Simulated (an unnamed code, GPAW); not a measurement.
# Work function of Si/Al(111) at several levels

Wanted: work functions and dipole of Si/Al(111).

Program: GPAW 26.7.0 and the unnamed code. Level of theory: unnamed-code plane waves; slab in vacuum with a dipole correction, relaxation; PAW set soft_1, in the first sound run; inputs show where later runs differ. Results are calculated unless marked as measured.

This is a report of a sequence of runs, with most program output left out.

## Step 1: The structure

The cell holds 18 atoms: 16 Al and 2 Si. Cell: a = 5.728 Å, b = 5.728 Å, c = 22.804 Å, α = 90.0°, β = 90.0°, γ = 60.0°. Vacuum lies along c.

## Step 2: Relaxing the atoms

The atoms are relaxed first, since the surface dipole, and with it the work function, follows the positions of the outer layers. The lowest 8 atoms are held at bulk positions and keep their forces.

input.yaml reads:

```yaml
crystal:
  lattice:
    - [5.7275649276, 0.0, 0.0]
    - [2.8637824638, 4.9602167291, 0.0]
    - [0.0, 0.0, 22.80375686]
  atoms:
    - { symbol: Al, position: [0.0, 0.0, 0.3069669635] }
    - { symbol: Al, position: [0.1666666666, 0.1666666666, 0.4095057077] }
    - { symbol: Al, position: [0.3333333334, 0.3333333334, 0.5120444518] }
    - { symbol: Al, position: [0.0, 0.0, 0.6145831959] }
    - { symbol: Al, position: [0.0, 0.5, 0.3069669635] }
    - { symbol: Al, position: [0.1666666667, 0.6666666666, 0.4095057077] }
    - { symbol: Al, position: [0.3333333334, 0.8333333334, 0.5120444518] }
    - { symbol: Al, position: [0.0, 0.5, 0.6145831959] }
    - { symbol: Al, position: [0.5, 0.0, 0.3069669635] }
    - { symbol: Al, position: [0.6666666666, 0.1666666666, 0.4095057077] }
    - { symbol: Al, position: [0.8333333334, 0.3333333334, 0.5120444518] }
    - { symbol: Al, position: [0.5, 0.0, 0.6145831959] }
    - { symbol: Al, position: [0.5, 0.5, 0.3069669635] }
    - { symbol: Al, position: [0.6666666666, 0.6666666666, 0.4095057077] }
    - { symbol: Al, position: [0.8333333333, 0.8333333334, 0.5120444518] }
    - { symbol: Al, position: [0.5, 0.5, 0.6145831959] }
    - { symbol: Si, position: [0.1666666667, 0.1666666667, 0.6930330365] }
    - { symbol: Si, position: [0.6666666667, 0.1666666667, 0.6930330365] }
kpoints:
  mp_grid: { grid: [7, 7, 1] }
hamiltonian:
  xc: pbe
  pseudopotentials: { kind: paw, paw: { folder: soft_1 } }
scf:
  occupations: { method: fermi_dirac, width: 0.1 }
efield:
  axis: 3
  dipole_correction: true
  ramp_width: 0.05
relax:
  f_tol: 0.02
  max_steps: 60
  constraints: [{ sites: [0, 1, 4, 5, 8, 9, 12, 13] }]
output:
  write_potential: true
  write_density: true
  volumetric_format: npy
```

Started as:

```console
$ dft run input.yaml --threads 4 --pin off --max-ram 8192MiB --backend cpu --events-out ev --progress --plain --runs-dir out
```

The job ended after 45 s (4 threads of Arm Neoverse V2, shared host; peak memory 1.2 GiB).

Step by step:

| step | energy less that of the first step (eV) | largest force component (eV/Å) |
| --- | --- | --- |
| 1 | 0.0000 | 1.3509 |
| 2 | -0.2616 | 0.5341 |
| 3 | -0.3155 | 0.0510 |
| 4 | -0.3151 | 0.0579 |
| 5 | -0.3172 | 0.0049 |

Relaxation step 4 was tried and not accepted.

The run keeps the 4 symmetry operations that it works with, so distortions that break them were not tested.

The atoms that moved most (Å):

| atom | dx | dy | dz | length |
| --- | --- | --- | --- | --- |
| Si18 | 0.000 | 0.083 | 0.130 | 0.154 |
| Si17 | 0.000 | 0.083 | 0.130 | 0.154 |
| Al4 | 0.000 | -0.066 | -0.036 | 0.075 |
| Al12 | 0.000 | -0.066 | -0.036 | 0.075 |
| Al15 | 0.000 | -0.009 | -0.060 | 0.061 |
| Al7 | 0.000 | -0.009 | -0.060 | 0.061 |
| Al8 | 0.000 | 0.052 | -0.006 | 0.052 |
| Al16 | 0.000 | 0.052 | -0.006 | 0.052 |

This step gave:

```yaml
free_energy: -9867.6225 eV
smearing_term_ts: 0.3169 eV
symmetry_operations: 4
upper_work_function: 4.778 eV
lower_work_function: 4.076 eV
dipole_along_the_normal: -0.1102 e·Å
dipole_field: -0.03077 V/Å
vacuum_level_above: 6.081 eV
vacuum_level_below: 5.379 eV
```

The electrostatic potential energy of an electron (with the applied field's), less the Fermi level, planar mean oscillates, so the rows of the table below give means over windows of 2.28 Å about each position, cut where the curve ends. Its maxima inside the range that stand out by 2 % of the span (Å: eV): 7.0: -5.41, 8.1: -0.522, 9.4: -5.59, 10.5: -0.670, 11.7: -5.56, 12.8: -0.441, 14.0: -5.44, 15.1: -1.04, 22.2: 4.78. Its minima: 6.7: -6.05, 7.4: -6.10, 9.0: -6.18, 9.7: -6.21, 11.3: -6.17, 12.0: -6.15, 13.7: -6.12, 14.4: -6.03, 15.7: -3.52.

Electrostatic potential energy of an electron (with the applied field's), less the Fermi level, planar mean against z; means over each step:

| z (Å) | electrostatic potential energy of an electron (with the applied field's), less the Fermi level, planar mean (eV) |
| --- | --- |
| 1.14 | 4.12 |
| 3.42 | 4.06 |
| 5.70 | 0.266 |
| 7.98 | -4.04 |
| 10.26 | -4.16 |
| 12.54 | -4.03 |
| 14.82 | -3.92 |
| 17.10 | 1.99 |
| 19.38 | 4.77 |
| 21.66 | 4.75 |

The valence density, planar mean by z:

z (Å), valence density, planar mean (e/Å³) and a bar:
```
        2      0.000 
        3      0.000 
        4      0.001 
        5      0.013 ##
        6      0.104 ################
        7      0.184 #############################
        8      0.176 ############################
        9      0.182 #############################
       10      0.186 #############################
       11      0.185 #############################
       12      0.181 #############################
       13      0.177 ############################
       14      0.182 #############################
       15      0.190 ##############################
       16      0.143 #######################
       17      0.058 #########
       18      0.005 #
       19      0.000 
       20      0.000 
       21      0.000
```

The relaxation lowered the energy of the cell by 0.317 eV.

## Step 3: Plane waves, PBE

The work function is the vacuum plateau of the electrostatic potential less the Fermi level; a dipole layer lets the two faces have plateaus of their own.

This step: GPAW, PAW setups; slab in vacuum (GPAW 26.7.0).

run.py reads:

```python
import json
import numpy as np
from ase import Atoms
from gpaw import GPAW, PW

slab = Atoms(
    ['Al', 'Al', 'Al', 'Al', 'Al', 'Al', 'Al', 'Al', 'Al', 'Al', 'Al', 'Al', 'Al', 'Al', 'Al', 'Al', 'Si', 'Si'],
    positions=[
        [-0.00000, 0.00000, 7.00000],
        [1.43189, 0.82670, 9.33827],
        [2.86378, 1.64745, 11.68422],
        [-0.00000, -0.06612, 13.97868],
        [1.43189, 2.48011, 7.00000],
        [2.86378, 3.30681, 9.33827],
        [4.29567, 4.12485, 11.61636],
        [1.43189, 2.53213, 14.00853],
        [2.86378, 0.00000, 7.00000],
        [4.29567, 0.82670, 9.33827],
        [5.72756, 1.64745, 11.68422],
        [2.86378, -0.06612, 13.97868],
        [4.29567, 2.48011, 7.00000],
        [5.72756, 3.30681, 9.33827],
        [7.15946, 4.12485, 11.61636],
        [4.29567, 2.53213, 14.00853],
        [1.43189, 0.90957, 15.93332],
        [4.29567, 0.90957, 15.93332]],
    cell=[[5.72756, 0.0, 0.0], [2.86378, 4.96022, 0.0], [0.0, 0.0, 22.80376]],
    pbc=[True, True, False])

slab.calc = GPAW(mode=PW(400), xc='PBE', kpts={'size': (7, 7, 1), 'gamma': True},
                 occupations={'name': 'fermi-dirac', 'width': 0.1}, nbands='200%',
                 convergence={'density': 1e-05}, maxiter=200,
                 poissonsolver={'dipolelayer': 'xy'},
                 symmetry={'tolerance': 1e-3}, txt='slab.txt')
result = {}
energy = slab.get_potential_energy()
fermi = slab.calc.get_fermi_level()
v = slab.calc.get_electrostatic_potential().mean((0, 1)) - fermi
n = slab.calc.get_pseudo_density().mean((0, 1))
L = slab.cell[2, 2]
z = np.arange(len(v)) * L / len(v)
low, high = slab.positions[:, 2].min(), slab.positions[:, 2].max()
below, above = np.interp([low - 4.8, high + 4.8], z, v)
slopes = [np.interp(x, z, np.gradient(v, z)) for x in (low - 4.8, high + 4.8)]
eps = np.array([[slab.calc.get_eigenvalues(k, s) for k in range(len(slab.calc.get_ibz_k_points()))]
                for s in range(slab.calc.get_number_of_spins())]) - fermi
top, bottom = eps[eps < 0].max(), eps[eps > 0].min()
dipole = slab.get_dipole_moment()[2]
print(f'energy {energy:.4f} eV, Fermi level {fermi:.4f} eV, dipole {dipole:.5f} e A')
print(f'potential 4.8 A off the faces, from the Fermi level: lower {below:.4f} eV, upper {above:.4f} eV')
print(f'slope of the potential there: lower {slopes[0]:.5f}, upper {slopes[1]:.5f} eV/A')
print(f'nearest levels on the mesh: {top:.4f} and {bottom:.4f} eV')
print('magnetic moment', round(slab.get_magnetic_moment(), 3))
result.update(energy=energy, fermi=fermi, dipole=dipole, below=below, above=above, slopes=slopes, edges=[top, bottom],
              z=z.tolist(), v=v.tolist(), n=n.tolist(), positions=slab.positions.tolist(),
              forces=slab.get_forces(apply_constraint=False).tolist(), moments=slab.get_magnetic_moments().tolist())
json.dump(result, open('result.json', 'w'))
```

Started as:

```console
$ OMP_NUM_THREADS=1 OPENBLAS_NUM_THREADS=1 python run.py
```

Numbers from this step:

* dipole along the normal: -0.1096 e·Å
* levels nearest the Fermi level on the mesh: -0.008230, 0.007502 eV from the Fermi level
* upper work function: 4.777 eV
* lower work function: 4.079 eV

The electrostatic potential energy of an electron (without an applied field's), less the Fermi level, planar mean oscillates, so the rows of the table below give means over windows of 2.32 Å about each position, cut where the curve ends. Its maxima inside the range that stand out by 2 % of the span (Å: eV): 8.1: -0.522, 10.5: -0.659, 12.8: -0.481, 15.1: -1.03. Its minima: 7.0: -15.8, 9.3: -15.9, 11.6: -15.9, 14.0: -15.7, 15.9: -7.06.

Electrostatic potential energy of an electron (without an applied field's), less the Fermi level, planar mean against z; means over each step:

z (Å), electrostatic potential energy of an electron (without an applied field's), less the Fermi level, planar mean (eV) and a bar from the least value:
```
     1.16        4.1 ############################
     3.48        4.1 ############################
     5.80       -1.5 ##############
     8.12       -7.0 #
    10.44       -7.3 
    12.76       -7.0 #
    15.08       -6.2 ###
    17.40        3.0 #########################
    19.72        4.8 ##############################
    22.04        4.8 ##############################
```

Pseudo valence density, planar mean against z:

| z (Å) | pseudo valence density, planar mean (e/Å³) |
| --- | --- |
| 0.00 | -4.4e-7 |
| 0.63 | 1.0e-6 |
| 1.27 | 7.1e-7 |
| 1.90 | 7.1e-6 |
| 2.53 | 2.8e-5 |
| 2.96 | 7.8e-5 |
| 3.59 | 3.8e-4 |
| 4.22 | 0.00180 |
| 4.86 | 0.00877 |
| 5.49 | 0.0393 |
| 6.12 | 0.127 |
| 6.76 | 0.174 |
| 7.39 | 0.194 |
| 8.02 | 0.177 |
| 8.45 | 0.184 |
| 9.08 | 0.175 |
| 9.71 | 0.193 |
| 10.35 | 0.184 |
| 10.98 | 0.197 |
| 11.61 | 0.142 |
| 12.25 | 0.199 |
| 12.88 | 0.176 |
| 13.51 | 0.197 |
| 14.15 | 0.160 |
| 14.57 | 0.209 |
| 15.20 | 0.187 |
| 15.84 | 0.136 |
| 16.47 | 0.129 |
| 17.10 | 0.0463 |
| 17.74 | 0.00942 |
| 18.37 | 0.00169 |
| 19.00 | 3.0e-4 |
| 19.64 | 5.4e-5 |
| 20.06 | 1.7e-5 |
| 20.69 | 3.1e-6 |
| 21.33 | 9.7e-7 |
| 21.96 | -2.5e-7 |
| 22.59 | 6.5e-7 |

Force by atom:

| atom | x (eV/Å) | y (eV/Å) | z (eV/Å) | size |
| --- | --- | --- | --- | --- |
| Al1 | 0.000 | -0.024 | -0.058 | 0.063 |
| Al2 | 0.000 | 0.004 | 0.121 | 0.121 |
| Al3 | 0.000 | -0.003 | 0.006 | 0.007 |
| Al4 | 0.000 | -0.001 | -0.006 | 0.006 |
| Al5 | 0.000 | 0.024 | -0.060 | 0.064 |
| Al6 | 0.000 | -0.005 | -0.024 | 0.024 |
| Al7 | 0.000 | 0.001 | 0.000 | 0.001 |
| Al8 | 0.000 | 0.002 | -0.005 | 0.005 |
| Al9 | 0.000 | -0.024 | -0.058 | 0.063 |
| Al10 | 0.000 | 0.004 | 0.121 | 0.121 |
| Al11 | 0.000 | -0.003 | 0.006 | 0.007 |
| Al12 | 0.000 | -0.001 | -0.006 | 0.006 |
| Al13 | 0.000 | 0.024 | -0.060 | 0.064 |
| Al14 | 0.000 | -0.005 | -0.024 | 0.024 |
| Al15 | 0.000 | 0.001 | 0.000 | 0.001 |
| Al16 | 0.000 | 0.002 | -0.005 | 0.005 |
| Si17 | 0.000 | 0.002 | 0.026 | 0.026 |
| Si18 | 0.000 | 0.002 | 0.026 | 0.026 |

The potential is flat to 0.001 eV/Å where it is read, so the vacuum is wide enough. The geometry is the other program's minimum; here the largest force on a free atom is 0.026 eV/Å.

## Step 4: Self-consistent run: xc = "revPBE"

The same geometry under revPBE, to see how far the functional moves the levels against the vacuum.

run.py, as its differences from that of step 3:

```diff
@@ -29,3 +29,3 @@
 
-slab.calc = GPAW(mode=PW(400), xc='PBE', kpts={'size': (7, 7, 1), 'gamma': True},
+slab.calc = GPAW(mode=PW(400), xc='revPBE', kpts={'size': (7, 7, 1), 'gamma': True},
                  occupations={'name': 'fermi-dirac', 'width': 0.1}, nbands='200%',
```

This step gave:

```
dipole along the normal                    : -0.1118 e·Å
levels nearest the Fermi level on the mesh : -0.008039, 2.99e-5 eV from the Fermi level
upper work function                        : 4.716 eV
lower work function                        : 4.004 eV
```

The electrostatic potential energy of an electron (without an applied field's), less the Fermi level, planar mean oscillates, so the rows of the table below give means over windows of 2.32 Å about each position, cut where the curve ends. Its maxima inside the range that stand out by 2 % of the span (Å: eV): 8.1: -0.585, 10.5: -0.722, 12.8: -0.545, 15.1: -1.09. Its minima: 7.0: -15.9, 9.3: -15.9, 11.6: -15.9, 14.0: -15.8, 15.9: -7.12.

Electrostatic potential energy of an electron (without an applied field's), less the Fermi level, planar mean against z; means over each step:

z (Å), electrostatic potential energy of an electron (without an applied field's), less the Fermi level, planar mean (eV) and a bar from the least value:
```
     1.16        4.0 ############################
     3.48        4.0 ############################
     5.80       -1.6 ##############
     8.12       -7.1 #
    10.44       -7.3 
    12.76       -7.1 #
    15.08       -6.3 ###
    17.40        2.9 ##########################
    19.72        4.7 ##############################
    22.04        4.7 ##############################
```

The pseudo valence density, planar mean oscillates, so the rows of the table below give means over windows of 1 Å about each position, cut where the curve ends. Its maxima inside the range that stand out by 2 % of the span (Å: e/Å³): 6.5: 0.189, 7.6: 0.196, 8.9: 0.200, 9.9: 0.201, 11.2: 0.198, 12.2: 0.199, 13.5: 0.197, 14.6: 0.209, 16.3: 0.136. Its minima: 7.0: 0.145, 8.0: 0.177, 9.3: 0.142, 10.6: 0.183, 11.6: 0.142, 12.9: 0.177, 13.9: 0.145, 16.0: 0.128.

Table of pseudo valence density, planar mean by z; means over each step:

| z (Å) | pseudo valence density, planar mean (e/Å³) |
| --- | --- |
| 2 | 1.1e-5 |
| 3 | 1.2e-4 |
| 4 | 0.00136 |
| 5 | 0.0159 |
| 6 | 0.110 |
| 7 | 0.171 |
| 8 | 0.184 |
| 9 | 0.176 |
| 10 | 0.188 |
| 11 | 0.187 |
| 12 | 0.177 |
| 13 | 0.184 |
| 14 | 0.174 |
| 15 | 0.193 |
| 16 | 0.140 |
| 17 | 0.0638 |
| 18 | 0.00633 |
| 19 | 4.3e-4 |
| 20 | 3.0e-5 |
| 21 | 2.1e-6 |

Force by atom:

| atom | x (eV/Å) | y (eV/Å) | z (eV/Å) | size |
| --- | --- | --- | --- | --- |
| Al1 | 0.000 | -0.024 | -0.107 | 0.110 |
| Al2 | 0.000 | 0.005 | 0.120 | 0.120 |
| Al3 | 0.000 | -0.003 | 0.002 | 0.004 |
| Al4 | 0.000 | 0.001 | -0.004 | 0.005 |
| Al5 | 0.000 | 0.024 | -0.110 | 0.112 |
| Al6 | 0.000 | -0.006 | -0.027 | 0.028 |
| Al7 | 0.000 | 0.001 | 0.001 | 0.002 |
| Al8 | 0.000 | 0.001 | 0.006 | 0.006 |
| Al9 | 0.000 | -0.024 | -0.107 | 0.110 |
| Al10 | 0.000 | 0.005 | 0.120 | 0.120 |
| Al11 | 0.000 | -0.003 | 0.002 | 0.004 |
| Al12 | 0.000 | 0.001 | -0.004 | 0.005 |
| Al13 | 0.000 | 0.024 | -0.110 | 0.112 |
| Al14 | 0.000 | -0.006 | -0.027 | 0.028 |
| Al15 | 0.000 | 0.001 | 0.001 | 0.002 |
| Al16 | 0.000 | 0.001 | 0.006 | 0.006 |
| Si17 | 0.000 | 0.001 | 0.119 | 0.119 |
| Si18 | 0.000 | 0.001 | 0.119 | 0.119 |

The upper face's work function is 4.716 eV, against 4.777 eV in the first plane-wave PBE run at this geometry.

## Step 5: Self-consistent run: xc = "LDA"

The same geometry under LDA, to see how far the functional moves the levels against the vacuum.

run.py, as its differences from that of step 4:

```diff
@@ -29,3 +29,3 @@
 
-slab.calc = GPAW(mode=PW(400), xc='revPBE', kpts={'size': (7, 7, 1), 'gamma': True},
+slab.calc = GPAW(mode=PW(400), xc='LDA', kpts={'size': (7, 7, 1), 'gamma': True},
                  occupations={'name': 'fermi-dirac', 'width': 0.1}, nbands='200%',
```

Numbers from this step:

- dipole along the normal: -0.1069 e·Å
- levels nearest the Fermi level on the mesh: -0.006241, 0.01542 eV from the Fermi level
- upper work function: 4.928 eV
- lower work function: 4.247 eV

The upper face's work function is 4.928 eV, against 4.777 eV in the first plane-wave PBE run at this geometry.

## Step 6: Self-consistent run: xc = "RPBE"

The same geometry under RPBE, to see how far the functional moves the levels against the vacuum.

run.py, as its differences from that of step 5:

```diff
@@ -29,3 +29,3 @@
 
-slab.calc = GPAW(mode=PW(400), xc='LDA', kpts={'size': (7, 7, 1), 'gamma': True},
+slab.calc = GPAW(mode=PW(400), xc='RPBE', kpts={'size': (7, 7, 1), 'gamma': True},
                  occupations={'name': 'fermi-dirac', 'width': 0.1}, nbands='200%',
```

Numbers from this step:

```yaml
dipole_along_the_normal: -0.1129 e·Å
levels_nearest_the_fermi_level_on_the_mesh: -0.001601, 0.01341 eV from the Fermi level
upper_work_function: 4.723 eV
lower_work_function: 4.004 eV
```

Table of electrostatic potential energy of an electron (without an applied field's), less the Fermi level, planar mean by z:

z (Å), electrostatic potential energy of an electron (without an applied field's), less the Fermi level, planar mean (eV) and a bar from the least value:
```
      0.0        4.4 #############################
      0.5        4.0 #############################
      1.0        4.0 #############################
      1.5        4.0 #############################
      2.0        4.0 #############################
      2.5        4.0 #############################
      3.0        4.0 #############################
      3.5        4.0 #############################
      4.0        4.0 #############################
      4.5        3.9 #############################
      5.0        3.6 ############################
      5.5        2.7 ###########################
      6.0       -0.1 #######################
      6.5       -7.8 ############
      7.0      -15.9 
      7.5       -7.8 ############
      8.0       -1.1 ######################
      8.5       -2.4 ####################
      9.0      -11.4 ######
      9.5      -14.8 #
     10.0       -4.8 ################
     10.5       -0.8 ######################
     11.0       -5.0 ################
     11.5      -14.9 #
     12.0      -11.1 #######
     12.5       -2.2 ####################
     13.0       -1.1 ######################
     13.5       -8.0 ###########
     14.0      -15.8 
     14.5       -7.7 ############
     15.0       -1.3 #####################
     15.5       -3.5 ##################
     16.0       -6.9 #############
     16.5       -0.9 ######################
     17.0        3.1 ############################
     17.5        4.3 #############################
     18.0        4.6 ##############################
     18.5        4.7 ##############################
     19.0        4.7 ##############################
     19.5        4.7 ##############################
     20.0        4.7 ##############################
     20.5        4.7 ##############################
     21.0        4.7 ##############################
     21.5        4.7 ##############################
     22.0        4.7 ##############################
     22.5        4.6 ##############################
```

The upper face's work function is 4.723 eV, against 4.777 eV in the first plane-wave PBE run at this geometry.

(Continued in part 2 of 2.)

[Logs are printed without paths, hosts, clocks, repeated set-up lines and the standing remarks that a program may print on its own settings, such as how far it seeks lower states.]

[Hosts, paths, dates, database ids (printed as entryN), source tags and the programs' standing remarks are cut or masked in the printed files.]
